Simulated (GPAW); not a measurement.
## Screening of a field by Ti2CCl2 MXene monolayer

How does Ti2CCl2 MXene monolayer screen a perpendicular field?

Main program and level: GPAW 26.7.0; GPAW, PAW setups; layer in a repeated cell with vacuum, relaxation of atoms and in-plane cell, in the first sound run; inputs show where later runs differ.

### 1. The starting structure

The cell holds 5 atoms: 2 Cl, 2 Ti and 1 C. Cell: a = 3.100 Å, b = 3.100 Å, c = 23.822 Å, α = 90.0°, β = 90.0°, γ = 120.0°. Vacuum lies along c.

### 2. Relaxation

Forces are removed first; all later runs use this geometry.

File run.py:

```python
import json
import numpy as np
from ase import Atoms
from ase.filters import FrechetCellFilter
from ase.optimize import BFGS
from gpaw import GPAW, PW

slab = Atoms(
    ['Cl', 'Ti', 'C', 'Ti', 'Cl'],
    positions=[
        [-0.00000, 1.78992, 9.00000],
        [1.55012, 0.89496, 10.68753],
        [0.00000, 0.00000, 11.91081],
        [-0.00000, 1.78992, 13.13408],
        [1.55012, 0.89496, 14.82161]],
    cell=[[3.10024, 0.0, 0.0], [-1.55012, 2.68489, 0.0], [0.0, 0.0, 23.8216]],
    pbc=[True, True, True])

slab.calc = GPAW(mode=PW(600), xc='PBE', kpts={'size': (12, 12, 1), 'gamma': True},
                 occupations={'name': 'fermi-dirac', 'width': 0.05}, nbands='160%',
                 convergence={'density': 1e-05}, maxiter=200,
                 symmetry={'tolerance': 1e-3}, txt='slab.txt')
result = {}
# The in-plane cell is free; stress needs a cell that repeats along all three vectors
path = []
opt = BFGS(FrechetCellFilter(slab, mask=[1, 1, 0, 0, 0, 1]), maxstep=0.2)
opt.attach(lambda: path.append((slab.get_potential_energy(), slab.positions.tolist(), slab.get_forces().tolist())))
result['relaxed'] = bool(opt.run(fmax=0.02, steps=45))
result['path'] = path
result['cell'] = slab.cell.tolist()
print('in-plane lattice', slab.cell.cellpar().round(4)[[0, 1, 5]])
energy = slab.get_potential_energy()
fermi = slab.calc.get_fermi_level()
v = slab.calc.get_electrostatic_potential().mean((0, 1)) - fermi
n = slab.calc.get_pseudo_density().mean((0, 1))
L = slab.cell[2, 2]
z = np.arange(len(v)) * L / len(v)
low, high = slab.positions[:, 2].min(), slab.positions[:, 2].max()
below, above = np.interp([low - 6.8, high + 6.8], z, v)
slopes = [np.interp(x, z, np.gradient(v, z)) for x in (low - 6.8, high + 6.8)]
eps = np.array([[slab.calc.get_eigenvalues(k, s) for k in range(len(slab.calc.get_ibz_k_points()))]
                for s in range(slab.calc.get_number_of_spins())]) - fermi
top, bottom = eps[eps < 0].max(), eps[eps > 0].min()
dipole = slab.get_dipole_moment()[2]
print(f'energy {energy:.4f} eV, Fermi level {fermi:.4f} eV, dipole {dipole:.5f} e A')
print(f'potential 6.8 A off the faces, from the Fermi level: lower {below:.4f} eV, upper {above:.4f} eV')
print(f'slope of the potential there: lower {slopes[0]:.5f}, upper {slopes[1]:.5f} eV/A')
print(f'nearest levels on the mesh: {top:.4f} and {bottom:.4f} eV')
print('magnetic moment', round(slab.get_magnetic_moment(), 3))
result.update(energy=energy, fermi=fermi, dipole=dipole, below=below, above=above, slopes=slopes, edges=[top, bottom],
              z=z.tolist(), v=v.tolist(), n=n.tolist(), positions=slab.positions.tolist(),
              forces=slab.get_forces(apply_constraint=False).tolist(), moments=slab.get_magnetic_moments().tolist())
json.dump(result, open('result.json', 'w'))
```

Run with:

```sh
$ OMP_NUM_THREADS=1 OPENBLAS_NUM_THREADS=1 python run.py
```

The log of the run:

```text
Step          Energy          fmax
BFGS:    0      -32.646736        1.901930
BFGS:    1      -32.750741        1.172847
BFGS:    2      -32.862900        0.676151
BFGS:    3      -32.901560        0.644557
BFGS:    4      -32.964629        0.836649
BFGS:    5      -33.023121        0.702066
BFGS:    6      -33.061071        0.210332
BFGS:    7      -33.063641        0.124160
BFGS:    8      -33.064445        0.105039
BFGS:    9      -33.065367        0.118928
BFGS:   10      -33.065795        0.060694
BFGS:   11      -33.065947        0.010137
in-plane lattice [  3.2307   3.2307 120.    ]
energy -33.0565 eV, Fermi level -0.1938 eV, dipole 0.00020 e A
potential 6.8 A off the faces, from the Fermi level: lower 4.6194 eV, upper 4.6187 eV
slope of the potential there: lower 0.00017, upper 0.00013 eV/A
nearest levels on the mesh: -0.0122 and 0.0113 eV
magnetic moment 0.0
```

Elapsed: 6.6 min, on 1 thread of AMD EPYC 9B45 (Zen 5), shared host; peak memory 0.48 GiB.

This run has no spin polarisation, although Ti can carry a moment.

Numbers from this step:

* dipole along the normal: 2.02e-4 e·Å
* levels nearest the Fermi level on the mesh: -0.01225, 0.01130 eV from the Fermi level

The electrostatic potential energy of an electron (without an applied field's), less the Fermi level, planar mean oscillates, so the rows of the table below give means over windows of 1.59 Å about each position, cut where the curve ends. Its maxima inside the range that stand out by 2 % of the span (Å: eV): 9.9: -3.77, 11.5: -7.94, 12.4: -7.94, 13.9: -3.77. Its minima: 9.2: -18.7, 10.9: -16.3, 11.9: -11.7, 13.0: -16.3, 14.6: -18.7.

Table of electrostatic potential energy of an electron (without an applied field's), less the Fermi level, planar mean by z; means over each step:

| z (Å) | electrostatic potential energy of an electron (without an applied field's), less the Fermi level, planar mean (eV) |
| --- | --- |
| 0.80 | 4.62 |
| 2.39 | 4.62 |
| 3.98 | 4.62 |
| 5.57 | 4.62 |
| 7.16 | 4.46 |
| 8.75 | -7.08 |
| 10.34 | -9.65 |
| 11.93 | -9.73 |
| 13.52 | -9.59 |
| 15.11 | -6.84 |
| 16.70 | 4.47 |
| 18.29 | 4.62 |
| 19.88 | 4.62 |
| 21.47 | 4.62 |
| 23.06 | 4.62 |

The pseudo valence density, planar mean oscillates, so the rows of the table below give means over windows of 1.41 Å about each position, cut where the curve ends. Its maxima inside the range that stand out by 2 % of the span (Å: e/Å³): 9.4: 0.548, 10.8: 1.36, 13.1: 1.36, 14.5: 0.548. Its minima: 10.1: 0.335, 11.8: 0.540, 13.8: 0.335.

Table of pseudo valence density, planar mean by z; means over each step:

| z (Å) | pseudo valence density, planar mean (e/Å³) |
| --- | --- |
| 4.93 | 5.2e-6 |
| 6.34 | 5.4e-4 |
| 7.75 | 0.0654 |
| 9.16 | 0.471 |
| 10.57 | 0.845 |
| 11.98 | 0.623 |
| 13.39 | 0.795 |
| 14.80 | 0.454 |
| 16.21 | 0.0411 |
| 17.62 | 3.3e-4 |
| 19.03 | 3.3e-6 |

The relaxation lowered the energy of the cell by 0.419 eV (energies extrapolated to zero smearing; the optimiser's log prints free energies). The largest force left on a free atom is 0.010 eV/Å.

### 3. The slab's potential

The work function is the vacuum plateau of the electrostatic potential less the Fermi level; a dipole layer lets the two faces have plateaus of their own.

This step: GPAW, PAW setups; slab in vacuum (GPAW 26.7.0).

The cell differs from the one that the last finished run ended in (c 23.822 → 23.549 Å).

Changes to run.py since step 2:

```diff
@@ -3,4 +3,2 @@
 from ase import Atoms
-from ase.filters import FrechetCellFilter
-from ase.optimize import BFGS
 from gpaw import GPAW, PW
@@ -10,23 +8,16 @@
     positions=[
-        [-0.00000, 1.78992, 9.00000],
-        [1.55012, 0.89496, 10.68753],
-        [0.00000, 0.00000, 11.91081],
-        [-0.00000, 1.78992, 13.13408],
-        [1.55012, 0.89496, 14.82161]],
-    cell=[[3.10024, 0.0, 0.0], [-1.55012, 2.68489, 0.0], [0.0, 0.0, 23.8216]],
-    pbc=[True, True, True])
+        [-0.00000, 1.86523, 9.00000],
+        [1.61534, 0.93261, 10.68378],
+        [-0.00000, 0.00000, 11.77440],
+        [-0.00000, 1.86523, 12.86501],
+        [1.61534, 0.93261, 14.54879]],
+    cell=[[3.23068, -0.0, 0.0], [-1.61534, 2.79785, 0.0], [0.0, 0.0, 23.5488]],
+    pbc=[True, True, False])
 
-slab.calc = GPAW(mode=PW(600), xc='PBE', kpts={'size': (12, 12, 1), 'gamma': True},
+slab.calc = GPAW(mode=PW(500), xc='PBE', kpts={'size': (12, 12, 1), 'gamma': True},
                  occupations={'name': 'fermi-dirac', 'width': 0.05}, nbands='160%',
                  convergence={'density': 1e-05}, maxiter=200,
+                 poissonsolver={'dipolelayer': 'xy'},
                  symmetry={'tolerance': 1e-3}, txt='slab.txt')
 result = {}
-# The in-plane cell is free; stress needs a cell that repeats along all three vectors
-path = []
-opt = BFGS(FrechetCellFilter(slab, mask=[1, 1, 0, 0, 0, 1]), maxstep=0.2)
-opt.attach(lambda: path.append((slab.get_potential_energy(), slab.positions.tolist(), slab.get_forces().tolist())))
-result['relaxed'] = bool(opt.run(fmax=0.02, steps=45))
-result['path'] = path
-result['cell'] = slab.cell.tolist()
-print('in-plane lattice', slab.cell.cellpar().round(4)[[0, 1, 5]])
 energy = slab.get_potential_energy()
```

The log of the run:

```text
energy -32.9893 eV, Fermi level -0.1425 eV, dipole -0.00010 e A
potential 6.8 A off the faces, from the Fermi level: lower 4.6178 eV, upper 4.6206 eV
slope of the potential there: lower 0.00001, upper -0.00001 eV/A
nearest levels on the mesh: -0.0122 and 0.0114 eV
magnetic moment 0.0
```

Wall time 41 s (1 thread); peak memory 0.28 GiB.

Numbers from this step:

```yaml
dipole_along_the_normal: -1.02e-4 e·Å
levels_nearest_the_fermi_level_on_the_mesh: -0.01222, 0.01135 eV from the Fermi level
upper_work_function: 4.621 eV
lower_work_function: 4.618 eV
```

The electrostatic potential energy of an electron (without an applied field's), less the Fermi level, planar mean oscillates, so the rows of the table below give means over windows of 1.6 Å about each position, cut where the curve ends. Its maxima inside the range that stand out by 2 % of the span (Å: eV): 9.8: -3.74, 11.4: -7.99, 12.2: -7.99, 13.8: -3.74. Its minima: 9.0: -18.7, 10.6: -16.3, 11.8: -11.7, 12.9: -16.3, 14.5: -18.7.

Table of electrostatic potential energy of an electron (without an applied field's), less the Fermi level, planar mean by z; means over each step:

z (Å), electrostatic potential energy of an electron (without an applied field's), less the Fermi level, planar mean (eV) and a bar from the least value:
```
     0.80        4.6 ##############################
     2.40        4.6 ##############################
     4.00        4.6 ##############################
     5.60        4.6 ##############################
     7.20        4.3 #############################
     8.80       -8.2 ####
    10.40      -10.2 
    12.00      -10.3 
    13.60       -9.4 ##
    15.20       -4.3 ############
    16.80        4.6 ##############################
    18.40        4.6 ##############################
    20.00        4.6 ##############################
    21.60        4.6 ##############################
    23.20        4.6 ##############################
```

The pseudo valence density, planar mean oscillates, so the rows of the table below give means over windows of 1.51 Å about each position, cut where the curve ends. Its maxima inside the range that stand out by 2 % of the span (Å: e/Å³): 9.2: 0.551, 10.7: 1.38, 12.8: 1.38, 14.3: 0.551. Its minima: 9.8: 0.340, 11.9: 0.540, 13.8: 0.340.

Table of pseudo valence density, planar mean by z; means over each step:

z (Å), pseudo valence density, planar mean (e/Å³) and a bar:
```
     5.29       0.00 
     6.80       0.00 
     8.31       0.28 ##########
     9.82       0.57 ####################
    11.33       0.80 ###########################
    12.84       0.87 ##############################
    14.35       0.46 ################
    15.86       0.09 ###
    17.37       0.00 
    18.88       0.00
```

The potential is flat to 1.3e-5 eV/Å where it is read, so the vacuum is wide enough.

### 4. In a field

A uniform field along the normal polarises the slab; the atoms stay fixed, so this is the electronic response alone.

Changes to run.py since step 3:

```diff
@@ -4,2 +4,3 @@
 from gpaw import GPAW, PW
+from gpaw.external import ConstantElectricField
 
@@ -20,2 +21,3 @@
                  poissonsolver={'dipolelayer': 'xy'},
+                 external=ConstantElectricField(-0.2, [0, 0, 1]),
                  symmetry={'tolerance': 1e-3}, txt='slab.txt')
```

The log of the run:

```text
energy -32.9962 eV, Fermi level -0.1435 eV, dipole -0.06906 e A
potential 6.8 A off the faces, from the Fermi level: lower 3.9296 eV, upper 5.3121 eV
slope of the potential there: lower 0.00001, upper -0.00002 eV/A
nearest levels on the mesh: -0.0122 and 0.0114 eV
magnetic moment 0.0
```

The job ended after 2.6 min (1 thread; peak memory 0.6 GiB).

This step gave:

| Item | Value |
| --- | --- |
| dipole along the normal | -0.06906 e·Å |
| levels nearest the Fermi level on the mesh | -0.01218, 0.01139 eV from the Fermi level |
| potential below the slab, the applied field's own ramp left out | 3.930 eV from the Fermi level |
| potential above the slab, the applied field's own ramp left out | 5.312 eV from the Fermi level |

The electrostatic potential energy of an electron (without an applied field's), less the Fermi level, planar mean oscillates, so the rows of the table below give means over windows of 1.6 Å about each position, cut where the curve ends. Its maxima inside the range that stand out by 2 % of the span (Å: eV): 9.8: -4.10, 11.4: -8.06, 12.2: -7.91, 13.8: -3.38, 21.5: 5.31. Its minima: 9.0: -19.2, 10.6: -16.5, 11.8: -11.7, 12.9: -16.1, 14.5: -18.2.

The electrostatic potential energy of an electron (without an applied field's), less the Fermi level, planar mean by z; means over each step:

| z (Å) | electrostatic potential energy of an electron (without an applied field's), less the Fermi level, planar mean (eV) |
| --- | --- |
| 0.80 | 4.01 |
| 2.40 | 3.93 |
| 4.00 | 3.93 |
| 5.60 | 3.93 |
| 7.20 | 3.64 |
| 8.80 | -8.78 |
| 10.40 | -10.4 |
| 12.00 | -10.3 |
| 13.60 | -9.06 |
| 15.20 | -3.73 |
| 16.80 | 5.24 |
| 18.40 | 5.31 |
| 20.00 | 5.31 |
| 21.60 | 5.31 |
| 23.20 | 5.24 |

The dipole is now -0.0691 e Å, against -1.0e-4 in the run without a field.

### 5. In a field

Changes to run.py since step 4:

```diff
@@ -21,3 +21,3 @@
                  poissonsolver={'dipolelayer': 'xy'},
-                 external=ConstantElectricField(-0.2, [0, 0, 1]),
+                 external=ConstantElectricField(-0.1, [0, 0, 1]),
                  symmetry={'tolerance': 1e-3}, txt='slab.txt')
```

The log of the run:

```text
energy -32.9910 eV, Fermi level -0.1427 eV, dipole -0.03453 e A
potential 6.8 A off the faces, from the Fermi level: lower 4.2740 eV, upper 4.9652 eV
slope of the potential there: lower 0.00001, upper -0.00001 eV/A
nearest levels on the mesh: -0.0122 and 0.0114 eV
magnetic moment 0.0
```

The job ended after 2.5 min (1 thread; peak memory 0.6 GiB).

Numbers from this step:

* dipole along the normal: -0.03453 e·Å
* levels nearest the Fermi level on the mesh: -0.01221, 0.01136 eV from the Fermi level
* potential below the slab, the applied field's own ramp left out: 4.274 eV from the Fermi level
* potential above the slab, the applied field's own ramp left out: 4.965 eV from the Fermi level

The electrostatic potential energy of an electron (without an applied field's), less the Fermi level, planar mean oscillates, so the rows of the table below give means over windows of 1.6 Å about each position, cut where the curve ends. Its maxima inside the range that stand out by 2 % of the span (Å: eV): 9.8: -3.92, 11.4: -8.03, 12.2: -7.95, 13.8: -3.56. Its minima: 9.0: -18.9, 10.6: -16.4, 11.8: -11.7, 12.9: -16.2, 14.5: -18.4.

The electrostatic potential energy of an electron (without an applied field's), less the Fermi level, planar mean by z; means over each step:

| z (Å) | electrostatic potential energy of an electron (without an applied field's), less the Fermi level, planar mean (eV) |
| --- | --- |
| 0.80 | 4.31 |
| 2.40 | 4.27 |
| 4.00 | 4.27 |
| 5.60 | 4.27 |
| 7.20 | 3.98 |
| 8.80 | -8.51 |
| 10.40 | -10.3 |
| 12.00 | -10.3 |
| 13.60 | -9.23 |
| 15.20 | -4.03 |
| 16.80 | 4.90 |
| 18.40 | 4.96 |
| 20.00 | 4.97 |
| 21.60 | 4.97 |
| 23.20 | 4.93 |

The dipole is now -0.0345 e Å, against -1.0e-4 in the run without a field.

### 6. Field on

Changes to run.py since step 5:

```diff
@@ -21,3 +21,3 @@
                  poissonsolver={'dipolelayer': 'xy'},
-                 external=ConstantElectricField(-0.1, [0, 0, 1]),
+                 external=ConstantElectricField(-0.05, [0, 0, 1]),
                  symmetry={'tolerance': 1e-3}, txt='slab.txt')
```

The log of the run:

```text
energy -32.9898 eV, Fermi level -0.1425 eV, dipole -0.01726 e A
potential 6.8 A off the faces, from the Fermi level: lower 4.4465 eV, upper 4.7921 eV
slope of the potential there: lower 0.00001, upper -0.00001 eV/A
nearest levels on the mesh: -0.0122 and 0.0113 eV
magnetic moment 0.0
```

Wall time 2.5 min (1 thread); peak memory 0.6 GiB.

### 7. Field on

Changes to run.py since step 6:

```diff
@@ -21,3 +21,3 @@
                  poissonsolver={'dipolelayer': 'xy'},
-                 external=ConstantElectricField(-0.05, [0, 0, 1]),
+                 external=ConstantElectricField(0.05, [0, 0, 1]),
                  symmetry={'tolerance': 1e-3}, txt='slab.txt')
```

The log of the run:

```text
energy -32.9898 eV, Fermi level -0.1425 eV, dipole 0.01726 e A
potential 6.8 A off the faces, from the Fermi level: lower 4.7921 eV, upper 4.4465 eV
slope of the potential there: lower 0.00001, upper -0.00001 eV/A
nearest levels on the mesh: -0.0122 and 0.0113 eV
magnetic moment 0.0
```

Wall time 2.5 min (1 thread); peak memory 0.6 GiB.

### 8. Field on

Changes to run.py since step 7:

```diff
@@ -21,3 +21,3 @@
                  poissonsolver={'dipolelayer': 'xy'},
-                 external=ConstantElectricField(0.05, [0, 0, 1]),
+                 external=ConstantElectricField(0.1, [0, 0, 1]),
                  symmetry={'tolerance': 1e-3}, txt='slab.txt')
```

The log of the run:

```text
energy -32.9910 eV, Fermi level -0.1427 eV, dipole 0.03453 e A
potential 6.8 A off the faces, from the Fermi level: lower 4.9652 eV, upper 4.2740 eV
slope of the potential there: lower 0.00001, upper -0.00001 eV/A
nearest levels on the mesh: -0.0122 and 0.0114 eV
magnetic moment 0.0
```

Wall time 2.5 min (1 thread); peak memory 0.6 GiB.

The electrostatic potential energy of an electron (without an applied field's), less the Fermi level, planar mean oscillates, so the rows of the table below give means over windows of 1.6 Å about each position, cut where the curve ends. Its maxima inside the range that stand out by 2 % of the span (Å: eV): 9.8: -3.56, 11.4: -7.95, 12.2: -8.03, 13.8: -3.92. Its minima: 9.0: -18.4, 10.6: -16.2, 11.8: -11.7, 12.9: -16.4, 14.5: -18.9.

The electrostatic potential energy of an electron (without an applied field's), less the Fermi level, planar mean by z; means over each step:

| z (Å) | electrostatic potential energy of an electron (without an applied field's), less the Fermi level, planar mean (eV) |
| --- | --- |
| 0.80 | 4.92 |
| 2.40 | 4.97 |
| 4.00 | 4.97 |
| 5.60 | 4.96 |
| 7.20 | 4.66 |
| 8.80 | -7.97 |
| 10.40 | -10.0 |
| 12.00 | -10.3 |
| 13.60 | -9.57 |
| 15.20 | -4.63 |
| 16.80 | 4.21 |
| 18.40 | 4.27 |
| 20.00 | 4.27 |
| 21.60 | 4.27 |
| 23.20 | 4.31 |

The dipole is now 0.0345 e Å, against -1.0e-4 in the run without a field.

[end of part 1 of 2]

[Logs are printed without paths, hosts, clocks, repeated set-up lines and the standing remarks that a program may print on its own settings, such as how far it seeks lower states.]

[Hosts, paths, dates, database ids (printed as entryN), source tags and the programs' standing remarks are cut or masked in the printed files.]
